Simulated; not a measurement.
**Simulated STM of Au(322)**

What would an STM show on Au(322) at several biases?

Main program and level: unnamed code; plane-wave DFT, PBE, built-in PAW, in the first sound run; inputs show where later runs differ.

## (1) The structure

The cell holds 19 atoms: 19 Au. Cell: a = 2.885 Å, b = 11.895 Å, c = 25.906 Å, α = 90.0°, β = 90.0°, γ = 90.0°. Vacuum lies along c.

## (2) Relaxation

The structure is relaxed first, because levels and dipoles at a surface follow the positions of the outer atoms.

File input.yaml:

```yaml
crystal:
  lattice:
    - [2.88499567, 0.0, 0.0]
    - [0.0, 11.89514187, 0.0]
    - [0.0, 0.0, 25.9059081513]
  atoms:
    - { symbol: Au, position: [0.5, 0.38235294, 0.3281104816] }
    - { symbol: Au, position: [0.0, 0.17647059, 0.347209317] }
    - { symbol: Au, position: [0.5, 0.97058824, 0.3663081524] }
    - { symbol: Au, position: [0.0, 0.76470588, 0.3854069877] }
    - { symbol: Au, position: [0.5, 0.55882353, 0.4045058231] }
    - { symbol: Au, position: [0.0, 0.35294118, 0.4236046585] }
    - { symbol: Au, position: [0.5, 0.14705882, 0.4427034939] }
    - { symbol: Au, position: [0.0, 0.94117647, 0.4618023292] }
    - { symbol: Au, position: [0.5, 0.73529412, 0.4809011646] }
    - { symbol: Au, position: [0.0, 0.52941176, 0.5] }
    - { symbol: Au, position: [0.5, 0.32352941, 0.5190988354] }
    - { symbol: Au, position: [0.0, 0.11764706, 0.5381976708] }
    - { symbol: Au, position: [0.5, 0.91176471, 0.5572965061] }
    - { symbol: Au, position: [0.0, 0.70588235, 0.5763953415] }
    - { symbol: Au, position: [0.5, 0.5, 0.5954941769] }
    - { symbol: Au, position: [0.0, 0.29411765, 0.6145930123] }
    - { symbol: Au, position: [0.5, 0.08823529, 0.6336918476] }
    - { symbol: Au, position: [0.0, 0.88235294, 0.652790683] }
    - { symbol: Au, position: [0.5, 0.67647059, 0.6718895184] }
kpoints:
  mp_grid: { grid: [10, 3, 1] }
hamiltonian:
  xc: pbe
scf:
  occupations: { method: fermi_dirac, width: 0.1 }
  convergence: { dr2_threshold: 1.0e-08 }
efield:
  axis: 3
  dipole_correction: true
  ramp_position: 0.97
  ramp_width: 0.06
relax:
  f_tol: 0.015
  max_steps: 90
  constraints: [{ sites: [0, 1, 2, 3, 4, 5] }]
output:
  write_potential: true
  write_density: true
  volumetric_format: npy
```

Launch:

```bash
$ dft run input.yaml --threads 4 --pin off --max-ram 12288MiB --backend cpu --events-out ev --progress --plain --runs-dir out
```

Numbers of over 12 decimals in the logs are rounded to 6 here.

Log:

```text
Engine: dft, x86_64-unknown-linux-gnu
Pseudopotentials: kind: paw
Pseudopotential: Au, paw, valence charge 19, recommended cutoff 420 eV (normal), Au.paw
Functional definition: PBE
  parameter kappa = 0.804
  parameter beta = 0.066725
  exchange = pbe_x(kappa = kappa, mu = beta*pi^2/3)
  correlation = pbe_c(beta = beta)
Crystal: 19 atoms, lattice volume = 889.024 Å³
Basis set: ecut = 420 eV, 17381 PW (Γ), exchange–correlation on 40×160×360 points (8 copies of the dense FFT grid, shifted against one another)
Bands: 217, of which v1, the nominal top of the filled ones, is band 181 counted from 1 (180 counted from 0)
Symmetry: 2 space group operations
k-points: 12 of 30 (time reversal used)
Non-local potential: Au, projectors of the file, l = 0: 3, l = 1: 2, l = 2: 2, l = 3: 1
PAW form: soft (Blöchl's): semilocal exchange-correlation on the pseudo side does not see the compensation charge
PAW one-centre angular grid: Au, 590 points (default); XC on 64 Gauss nodes
Initial density: superposition of atomic densities (neutral atoms: chi_scale 0, normalization atom), corrected by the library's trained network
Initial wavefunctions: pseudopotential atomic-orbital guess
Functional: x = pbe(κ = 0.804, μ = 0.219515), c = pbe(β = 0.066725)
SCF iter   1: F=—  HF=-249833.601314 eV  |F-HF|=—  |Δ(HF+E_count)|=         —  Δρ=2.59e-3  dr2=9.16e-1  ethr=1.77e-3  p=-0.000 e·Å  D=-5.47e-11 V/Å  ΔV_dip=0.00 eV  dr2_dipole=5.05e-8  V_vac-E_F(+/−)=4.65/4.65 eV  ⟨swp⟩=7.4  Hψ=10612  notcnv=0  defer=167
efield: sawtooth ramp at fractional position 0.9700 (set: `efield.ramp_position`, or a place that a band, a saddle search or an elastic batch's reference lends), width 0.0600; the density the first Hamiltonian is built on has a dipole p = -0.000 e·Å; the dipole correction subtracts the counter field D = -5.47e-11 V/Å, which shifts the + side's vacuum level by +0.00 eV against the − side's; the planar-averaged density in the ramp window peaks in size at 1.2e-6 e/Å³
preconditioner: auto → LDOS  [metal: Δε(μ)=0.006 eV  Ē_g=8.829 eV  σ=0.100 eV  W_gap=0.01  n_scr=172 (ndim 8)  ℏωp=18.0 eV  f_vac=0.588  D(μ)=7.44/eV (n_scr^D=38)  β→1.0]
SCF iter   2: F=—  HF=-249833.595426 eV  |F-HF|=—  |Δ(HF+E_count)|=   5.89e-3  Δρ=2.16e-3  dr2=1.07e-1  ethr=2.54e-4  p=-0.000 e·Å  D=-3.70e-7 V/Å  ΔV_dip=0.00 eV  dr2_dipole=1.40e-7  V_vac-E_F(+/−)=5.09/5.09 eV  ⟨swp⟩=2.1  Hψ=4019  notcnv=0  defer=252
SCF iter   3: F=—  HF=-249833.578342 eV  |F-HF|=—  |Δ(HF+E_count)|=   1.71e-2  Δρ=5.18e-4  dr2=7.17e-3  ethr=2.97e-5  p=0.000 e·Å  D=5.29e-6 V/Å  ΔV_dip=-0.00 eV  dr2_dipole=5.56e-10  V_vac-E_F(+/−)=5.02/5.02 eV  ⟨swp⟩=2.0  Hψ=3634  notcnv=0  defer=252
SCF iter   4: F=—  HF=-249833.577501 eV  |F-HF|=—  |Δ(HF+E_count)|=   8.42e-4  Δρ=2.02e-4  dr2=1.25e-3  ethr=1.98e-6  p=-0.000 e·Å  D=-1.78e-6 V/Å  ΔV_dip=0.00 eV  dr2_dipole=4.33e-9  V_vac-E_F(+/−)=5.05/5.05 eV  ⟨swp⟩=2.3  Hψ=3743  notcnv=0  defer=252
SCF iter   5: F=—  HF=-249833.577355 eV  |F-HF|=—  |Δ(HF+E_count)|=   1.46e-4  Δρ=5.62e-5  dr2=6.12e-5  ethr=3.45e-7  p=0.000 e·Å  D=1.75e-6 V/Å  ΔV_dip=-0.00 eV  dr2_dipole=7.79e-10  V_vac-E_F(+/−)=5.06/5.06 eV  ⟨swp⟩=2.7  Hψ=3837  notcnv=0  defer=252
SCF iter   6: F=—  HF=-249833.577340 eV  |F-HF|=—  |Δ(HF+E_count)|=   1.51e-5  Δρ=1.91e-5  dr2=4.15e-6  ethr=1.70e-8  p=0.000 e·Å  D=4.03e-7 V/Å  ΔV_dip=-0.00 eV  dr2_dipole=1.05e-12  V_vac-E_F(+/−)=5.06/5.06 eV  ⟨swp⟩=2.8  Hψ=4179  notcnv=0  defer=252
SCF iter   7: F=—  HF=-249833.576788 eV  |F-HF|=—  |Δ(HF+E_count)|=   5.52e-4  Δρ=5.38e-6  dr2=3.00e-7  ethr=1.15e-9  p=0.000 e·Å  D=1.18e-7 V/Å  ΔV_dip=-0.00 eV  dr2_dipole=4.35e-12  V_vac-E_F(+/−)=5.06/5.06 eV  ⟨swp⟩=2.0  Hψ=3789  notcnv=0  defer=240
SCF iter   8: F=—  HF=-249833.576788 eV  |F-HF|=—  |Δ(HF+E_count)|=   4.23e-7  Δρ=1.94e-6  dr2=4.56e-8  ethr=8.31e-11  p=0.000 e·Å  D=1.33e-7 V/Å  ΔV_dip=-0.00 eV  dr2_dipole=2.20e-12  V_vac-E_F(+/−)=5.06/5.06 eV  ⟨swp⟩=3.1  Hψ=4870  notcnv=0  defer=240
SCF iter   9: F=-249833.576788 eV  HF=-249833.576788 eV  |F-HF|=5.32e-8  |Δ(HF+E_count)|=   4.97e-8  Δρ=5.48e-7  dr2=3.63e-9  ethr=2.77e-12  p=-0.000 e·Å  D=-7.53e-9 V/Å  ΔV_dip=0.00 eV  dr2_dipole=9.79e-15  V_vac-E_F(+/−)=5.06/5.06 eV  ⟨swp⟩=10.1  Hψ=17742  notcnv=0
SCF 1 converged in 9 iterations: F = -249833.576788 eV  dr2 = 3.63e-9
  greatest PAW one-centre occupation: 1.000 electrons in one spin orbital (limit 2), on the Au atom at site 14 (counted from 0), in its partial waves of l = 0
relax step   1: F+E_penalty+E_count = -249833.57678849 eV  Δ(F+E_penalty+E_count) = +0.000e0 eV  max|allowed force component| = 6.564e-1 eV/Å  Δτ_max = 0.0000 Å  (9 SCF iters, accepted)
Initial density: handed on by an earlier stage of this run
Initial wavefunctions: those handed on with the density
iter 1 solved again at ethr=4.08e-5 eV; its pass at ethr=3.10e-3 eV (dr2=1.47e-1 eV) is discarded
SCF iter   1: F=—  HF=-249833.850990 eV  |F-HF|=—  |Δ(HF+E_count)|=         —  Δρ=4.08e-3  dr2=1.34e-1  ethr=4.08e-5  p=0.000 e·Å  D=6.98e-8 V/Å  ΔV_dip=-0.00 eV  dr2_dipole=1.13e-3  V_vac-E_F(+/−)=5.09/5.09 eV  ⟨swp⟩=2.0  Hψ=10159  notcnv=0  defer=257
efield: sawtooth ramp at fractional position 0.9700 (set: `efield.ramp_position`, or a place that a band, a saddle search or an elastic batch's reference lends), width 0.0600; the density the first Hamiltonian is built on has a dipole p = 0.000 e·Å; the dipole correction subtracts the counter field D = 6.98e-8 V/Å, which shifts the + side's vacuum level by -0.00 eV against the − side's; the planar-averaged density in the ramp window peaks in size at 2.5e-6 e/Å³
preconditioner: auto → LDOS  [metal: Δε(μ)=0.005 eV  Ē_g=8.881 eV  σ=0.100 eV  W_gap=0.01  n_scr=172 (ndim 8)  ℏωp=18.0 eV  f_vac=0.584  D(μ)=7.48/eV (n_scr^D=38)  β→1.0]
SCF iter   2: F=—  HF=-249833.856107 eV  |F-HF|=—  |Δ(HF+E_count)|=   5.12e-3  Δρ=2.71e-3  dr2=1.92e-1  ethr=3.71e-5  p=0.011 e·Å  D=2.23e-3 V/Å  ΔV_dip=-0.06 eV  dr2_dipole=2.44e-2  V_vac-E_F(+/−)=5.03/5.08 eV  ⟨swp⟩=2.0  Hψ=4112  notcnv=0  defer=257
SCF iter   3: F=—  HF=-249833.815589 eV  |F-HF|=—  |Δ(HF+E_count)|=   4.05e-2  Δρ=5.05e-4  dr2=4.70e-3  ethr=3.71e-5  p=-0.004 e·Å  D=-8.62e-4 V/Å  ΔV_dip=0.02 eV  dr2_dipole=7.04e-4  V_vac-E_F(+/−)=5.10/5.08 eV  ⟨swp⟩=2.0  Hψ=3991  notcnv=0  defer=257
SCF iter   4: F=—  HF=-249833.815532 eV  |F-HF|=—  |Δ(HF+E_count)|=   5.73e-5  Δρ=2.56e-4  dr2=1.81e-3  ethr=1.30e-6  p=-0.004 e·Å  D=-7.98e-4 V/Å  ΔV_dip=0.02 eV  dr2_dipole=1.46e-4  V_vac-E_F(+/−)=5.10/5.08 eV  ⟨swp⟩=2.7  Hψ=4166  notcnv=0  defer=257
[...]
efield: sawtooth ramp at fractional position 0.9700 (set: `efield.ramp_position`, or a place that a band, a saddle search or an elastic batch's reference lends), width 0.0600; the density the first Hamiltonian is built on has a dipole p = -0.011 e·Å; the dipole correction subtracts the counter field D = -2.24e-3 V/Å, which shifts the + side's vacuum level by +0.06 eV against the − side's; the planar-averaged density in the ramp window peaks in size at 1.8e-6 e/Å³
preconditioner: auto → LDOS  [metal: Δε(μ)=0.018 eV  Ē_g=8.750 eV  σ=0.100 eV  W_gap=0.04  n_scr=172 (ndim 8)  ℏωp=18.0 eV  f_vac=0.576  D(μ)=7.59/eV (n_scr^D=38)  β→1.0]
SCF iter   2: F=—  HF=-249833.975511 eV  |F-HF|=—  |Δ(HF+E_count)|=   9.11e-4  Δρ=7.27e-4  dr2=7.65e-3  ethr=3.65e-6  p=-0.008 e·Å  D=-1.62e-3 V/Å  ΔV_dip=0.04 eV  dr2_dipole=1.82e-4  V_vac-E_F(+/−)=5.17/5.12 eV  ⟨swp⟩=2.2  Hψ=4633  notcnv=0  defer=257
SCF iter   3: F=—  HF=-249833.973206 eV  |F-HF|=—  |Δ(HF+E_count)|=   2.30e-3  Δρ=1.41e-4  dr2=2.93e-4  ethr=2.12e-6  p=-0.009 e·Å  D=-1.78e-3 V/Å  ΔV_dip=0.05 eV  dr2_dipole=3.51e-5  V_vac-E_F(+/−)=5.17/5.12 eV  ⟨swp⟩=2.0  Hψ=4000  notcnv=0  defer=257
SCF iter   4: F=—  HF=-249833.973133 eV  |F-HF|=—  |Δ(HF+E_count)|=   7.30e-5  Δρ=3.59e-5  dr2=2.75e-5  ethr=8.11e-8  p=-0.009 e·Å  D=-1.88e-3 V/Å  ΔV_dip=0.05 eV  dr2_dipole=4.63e-6  V_vac-E_F(+/−)=5.17/5.12 eV  ⟨swp⟩=3.0  Hψ=4858  notcnv=0  defer=257
SCF iter   5: F=—  HF=-249833.972552 eV  |F-HF|=—  |Δ(HF+E_count)|=   5.80e-4  Δρ=1.44e-5  dr2=4.04e-6  ethr=7.63e-9  p=-0.009 e·Å  D=-1.89e-3 V/Å  ΔV_dip=0.05 eV  dr2_dipole=1.05e-6  V_vac-E_F(+/−)=5.17/5.12 eV  ⟨swp⟩=2.1  Hψ=3671  notcnv=0  defer=257
SCF iter   6: F=—  HF=-249833.972553 eV  |F-HF|=—  |Δ(HF+E_count)|=   1.88e-7  Δρ=4.52e-6  dr2=3.74e-7  ethr=1.12e-9  p=-0.009 e·Å  D=-1.91e-3 V/Å  ΔV_dip=0.05 eV  dr2_dipole=4.11e-8  V_vac-E_F(+/−)=5.17/5.12 eV  ⟨swp⟩=2.3  Hψ=3740  notcnv=0  defer=257
SCF iter   7: F=—  HF=-249833.972553 eV  |F-HF|=—  |Δ(HF+E_count)|=   7.19e-8  Δρ=1.19e-6  dr2=1.52e-8  ethr=1.04e-10  p=-0.009 e·Å  D=-1.92e-3 V/Å  ΔV_dip=0.05 eV  dr2_dipole=1.94e-9  V_vac-E_F(+/−)=5.17/5.12 eV  ⟨swp⟩=2.7  Hψ=3755  notcnv=0  defer=257
SCF iter   8: F=-249833.972553 eV  HF=-249833.972553 eV  |F-HF|=1.33e-8  |Δ(HF+E_count)|=   6.59e-8  Δρ=3.61e-7  dr2=1.75e-9  ethr=2.77e-12  p=-0.009 e·Å  D=-1.92e-3 V/Å  ΔV_dip=0.05 eV  dr2_dipole=8.19e-12  V_vac-E_F(+/−)=5.17/5.12 eV  ⟨swp⟩=9.5  Hψ=16870  notcnv=0
SCF 5 converged in 8 iterations: F = -249833.972553 eV  dr2 = 1.75e-9
relax step   5: F+E_penalty+E_count = -249833.97255267 eV  Δ(F+E_penalty+E_count) = -2.177e-3 eV  max|allowed force component| = 7.923e-3 eV/Å  Δτ_max = 0.0461 Å  (8 SCF iters, accepted)
NSCF: frozen V_eff on 12 k-points
the band table was solved once a step of the walk had ended and its energy, with any forces and stress, was formed, with the checks that follow a solve (12543 applications of the Hamiltonian). They found nothing against the state; the energy, forces and stress were not computed again (output.eigenvalues in the input reference)
WARN: The output density's exchange-correlation potential varies sharply where the density is thin. Do not read a vacuum level from v_tot or v_xc, or from such a field of the output density. On a cell that repeats whose density bears no net charge and no dipole along the vacuum's axis use v_es (v_loc + v_h of the components); under efield.dipole_correction with no amplitude use v_es + v_field, which holds any externa [...]
SCF converged after 8 iterations
Free energy (F): -249833.972553 eV
Harris-Foulkes:  -249833.972553 eV  (|F-HF|=1.33e-8)
Internal energy: -249833.733276 eV  (E = F + TS)
E sigma→0 (E₀):  -249833.852914 eV
Entropy (-TS):   -0.239277 eV (-12.594 meV/atom)
Fermi energy:    4.183127 eV
Dipole field:    D = -0.001918 V/Å  (p = -0.009424 e·Å, saw-weighted, corrected)
Work function:   Φ+ = 5.1704 eV   Φ− = 5.1207 eV
Levels:          The Fermi level and band energies are counted from a zero that moves with the ramp; work functions are not
--- Per-component energies (eV) ---
  E_band       = -9724.223027
  E_kinetic    = 11477.628594
  E_local      = -604182.572454  (includes V_loc(G=0)·N_el)
  E_nonlocal   = 1413.313608
  E_hartree    = 296827.259188
  E_xc         = -4319.730939
  E_vxc        = -5211.623410  (∫ρ·V_xc dr)
  E_paw        = -184430.346534  (= ΣΔE_a)
  E_vpaw       = -6875.619977  (= ΣTr[D̂ρ^β])
  E_aug_tail   = 0.027392  (compensation charges beyond the density's cutoff)
  E_efield     = 0.000009  (sawtooth field / dipole correction)
  E_vefield    = 0.116874  (∫n·V_field dr)
  E_ewald      = 233380.687859
  E_smearing   = -0.239277  (= −TS)
  E_closure    = -0.000000  (closes the sum)
  Σ components = -249833.972553   (vs F -249833.972553, Δ=0.00e0)
--- Forces (eV/Å), atoms counted from 1 ---
  atom   1  Au     0.00000000    -0.11638063     0.03970537
  atom   2  Au    -0.00000000    -0.26795828    -0.12432946
  atom   3  Au     0.00000000    -0.01047974    -0.00462895
  atom   4  Au    -0.00000000     0.09965947    -0.01623119
  atom   5  Au    -0.00000000     0.26937534    -0.28911322
  atom   6  Au     0.00000000     0.04739498     0.39138467
  atom   7  Au    -0.00000000    -0.00013438    -0.00133569
  atom   8  Au     0.00000000    -0.00054021    -0.00085294
  atom   9  Au     0.00000000     0.00043123     0.00546583
  atom  10  Au     0.00000000     0.00026932     0.00055067
  atom  11  Au    -0.00000000    -0.00792300     0.00427893
  atom  12  Au     0.00000000    -0.00245165     0.00115386
  atom  13  Au     0.00000000     0.00115825    -0.00390707
  atom  14  Au    -0.00000000    -0.00192693    -0.00397707
  atom  15  Au     0.00000000     0.00163658     0.00537277
  atom  16  Au    -0.00000000    -0.00029709    -0.00087973
  atom  17  Au    -0.00000000     0.00001834    -0.00431616
  atom  18  Au    -0.00000000    -0.00610188     0.00539596
  atom  19  Au    -0.00000000    -0.00575548    -0.00372493
  max |Σ_I F_I| component: 1.17e-5 eV/Å
--- Band table (eV; the first three rows and the last of 12) ---
  k-point 0: bands = [... 177 lower, 2.4636, 2.6972, 2.7531, 2.8327, 2.9024, 3.2160, 3.7606, 3.8267, ... 32 higher]
  k-point 1: bands = [... 177 lower, 2.4156, 2.6094, 2.6504, 2.7340, 2.7897, 3.2420, 3.4139, 4.1722, ... 32 higher]
  k-point 2: bands = [... 177 lower, 2.3892, 2.5266, 2.6524, 3.4801, 3.5918, 3.6211, 4.0476, 4.1530, ... 32 higher]
  k-point 11: bands = [... 177 lower, 4.8551, 4.8734, 5.5424, 5.6136, 5.6627, 5.7415, 5.9001, 5.9601, ... 32 higher]
--- Relaxed structure (5 steps of the walk, 5 accepted, 0 SCFs on fresh bases) ---
  F+E_penalty+E_count = -249833.97255267 eV   max|allowed force component| = 7.923e-3 eV/Å
  atoms:
    - { symbol: Au, position: [0.5, 0.382353, 0.328110] }
    - { symbol: Au, position: [0.0, 0.17647059, 0.347209317] }
    - { symbol: Au, position: [0.5, 0.970588, 0.366308] }
    - { symbol: Au, position: [0.0, 0.764706, 0.385407] }
    - { symbol: Au, position: [0.5, 0.55882353, 0.404506] }
    - { symbol: Au, position: [0.0, 0.35294118, 0.423605] }
    - { symbol: Au, position: [0.5, 0.145765, 0.448354] }
    - { symbol: Au, position: [5.8871453876950654e-18, 0.936909, 0.467708] }
    - { symbol: Au, position: [0.5, 0.727017, 0.485759] }
    - { symbol: Au, position: [5.526456077562016e-18, 0.518444, 0.505543] }
    - { symbol: Au, position: [0.5, 0.317052, 0.526845] }
    - { symbol: Au, position: [8.814347557700166e-18, 0.109118, 0.547039] }
    - { symbol: Au, position: [0.5, 0.899941, 0.566224] }
    - { symbol: Au, position: [6.4904927637289904e-18, 0.688211, 0.582906] }
    - { symbol: Au, position: [0.5, 0.485222, 0.613357] }
    - { symbol: Au, position: [1.4698539877482328e-17, 0.283576, 0.629337] }
    - { symbol: Au, position: [0.5, 0.084339, 0.648996] }
    - { symbol: Au, position: [1.542170520497931e-17, 0.886036, 0.668260] }
    - { symbol: Au, position: [0.5, 0.682305, 0.678293] }
```

Wall time 3.3 min (4 threads of Intel Xeon Platinum 8559C (Emerald Rapids), shared host); peak memory 4.1 GiB.

Step by step:

```tsv
step	energy less that of the first step (eV)	largest force component (eV/Å)
1	0.0000	0.6564
2	-0.2378	0.2659
3	-0.3711	0.0983
4	-0.3936	0.0379
5	-0.3958	0.0079
```

Forces are held to the 2 operations that the run works with; a distortion that breaks them can't arise in this run.

The atoms that moved most (Å):

```tsv
atom	dx	dy	dz	length
Au15	0.000	-0.176	0.463	0.495
Au18	0.000	0.044	0.401	0.403
Au16	0.000	-0.125	0.382	0.402
Au17	0.000	-0.046	0.396	0.399
Au13	0.000	-0.141	0.231	0.271
Au14	0.000	-0.210	0.169	0.270
Au12	0.000	-0.101	0.229	0.251
Au11	0.000	-0.077	0.201	0.215
```

This step gave:

```yaml
energy_at_zero_smearing: -249833.8529 eV
work_function_upper_face: 5.170 eV
work_function_lower_face: 5.121 eV
dipole_along_the_normal: -0.009424 e·Å
step_between_the_vacuum_levels: 0.04969 eV
```

The relaxation took 5 steps and lowered the energy by 0.40 eV; the largest force on the free atoms ends at 0.0079 eV/Å.

The work function of the upper face is 5.17 eV.

(Part 1 of 3 ends here.)

[Logs are printed without paths, hosts, clocks, repeated set-up lines and the standing remarks that a program may print on its own settings, such as how far it seeks lower states.]

[Hosts, paths, dates, database ids (printed as entryN), source tags and the programs' standing remarks are cut or masked in the printed files.]
